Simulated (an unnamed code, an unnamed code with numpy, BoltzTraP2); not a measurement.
# CsCuCl2 (invented, alpha-NaFeO2 type): Seebeck coefficient, 300 K against p-type doping, fitted and tested on a withheld row

System: CsCuCl2 (invented, alpha-NaFeO2 type), 1 Cs, 1 Cu and 2 Cl in the cell, space group R-3m. Cell as run: a = 7.628, b = 7.628, c = 7.628 Å, angles 31.5, 31.5, 31.5°, 4 atoms. From the study “Carriers in CsCuCl2 (invented, alpha-NaFeO2 type)”.

Method: DFT PBE, scalar-relativistic, plane waves, PAW (unnamed code). Settings shared by all rows: cutoff 420 eV. Semilocal functionals usually give gaps that are too small, and light masses that are too light along with them. Spin–orbit coupling is left out, which can shift and split bands of the heavier elements. The structure was built on a prototype and is not known to exist; its stability against other structures was not tested.

Boltzmann transport in rigid bands with a constant relaxation time, without phonon drag. Mean of the diagonal.

The table, with one value held back:

| p-type doping (cm⁻³) | Seebeck coefficient, 300 K (μV/K) |
| --- | --- |
| 1.000e17 | ? |
| 1.000e18 | 777.0 |
| 3.000e18 | 682.4 |
| 1.000e19 | 578.8 |
| 3.000e19 | 484.6 |
| 1.000e20 | 382.5 |
| 3.000e20 | 292.2 |
| 1.000e21 | 201.8 |

Q: Fit the rows given and predict the Seebeck coefficient, 300 K at p-type doping = 1.000e17 cm⁻³.

**Law.** For a non-degenerate semiconductor the Seebeck coefficient moves by (k/e) ln 10 = 198 μV/K for each decade of carriers, a straight line in log10 n. Only rows with |S| over 200 μV/K (a picked bound, near the onset of degeneracy) and past any maximum of |S| are used. In symbols, S = c0 + c1 log10 n, with Seebeck coefficient, 300 K in μV/K.

**Fit.** Least squares on 7 rows: the means are 19.4901 for log10 n and 485.614 for the value; the sums about the means are Sxx = 7.00091 and Sxy = -1351.2. So c1 = Sxy/Sxx = -193.004 and c0 = 485.614 − c1 × 19.4901 = 4247.29.

| p-type doping (cm⁻³) | log10 n | computed | fit | computed − fit |
| --- | --- | --- | --- | --- |
| 1.000e18 | 18 | 777.0 | 773.22 | 3.78 |
| 3.000e18 | 18.477 | 682.4 | 681.16 | 1.24 |
| 1.000e19 | 19 | 578.8 | 580.21 | -1.41 |
| 3.000e19 | 19.477 | 484.6 | 488.15 | -3.55 |
| 1.000e20 | 20 | 382.5 | 387.21 | -4.71 |
| 3.000e20 | 20.477 | 292.2 | 295.15 | -2.95 |
| 1.000e21 | 21 | 201.8 | 194.21 | 7.59 |

The slope is -193 μV/K a decade, 97 % of the non-degenerate 198.

**Prediction.** At p-type doping = 1.000e17 cm⁻³, log10 n = 17, so the law predicts 966.22 μV/K. The computed value is 975.4 μV/K, 9.18 above the prediction (0.9 % of it). The row lies beyond the fitted rows, so this is an extrapolation. The miss is 2.2 times the rms residual of the fit, 4.12.

Measured cost of this study's runs, whether or not they are used above (unnamed code, PBE, CsCuCl2, 4 atoms, cutoff 420 eV), all on 2 threads of Intel Xeon Platinum 8488C (Sapphire Rapids), shared host:

| run | k-mesh | dense mesh | runs | wall time |
| --- | --- | --- | --- | --- |
| SCF | 6×6×6 | – | 1 | 1.7 s |
| cell relaxation | 6×6×6 | – | 1 | 11 s |
| cell relaxation | 9×9×9 | – | 2 | 16 to 21 s each |
| SCF | 9×9×9 | – | 1 | 3.9 s |
| SCF, dense-mesh levels and bands, from a saved state | 9×9×9 | 18×18×18 | 1 | 19 s |
| SCF and states at listed k-points, from a saved state | 9×9×9 | – | 1 | 7.2 s |

[Hosts, paths, dates, database ids (printed as entryN), source tags and the programs' standing remarks are cut or masked in the printed files.]
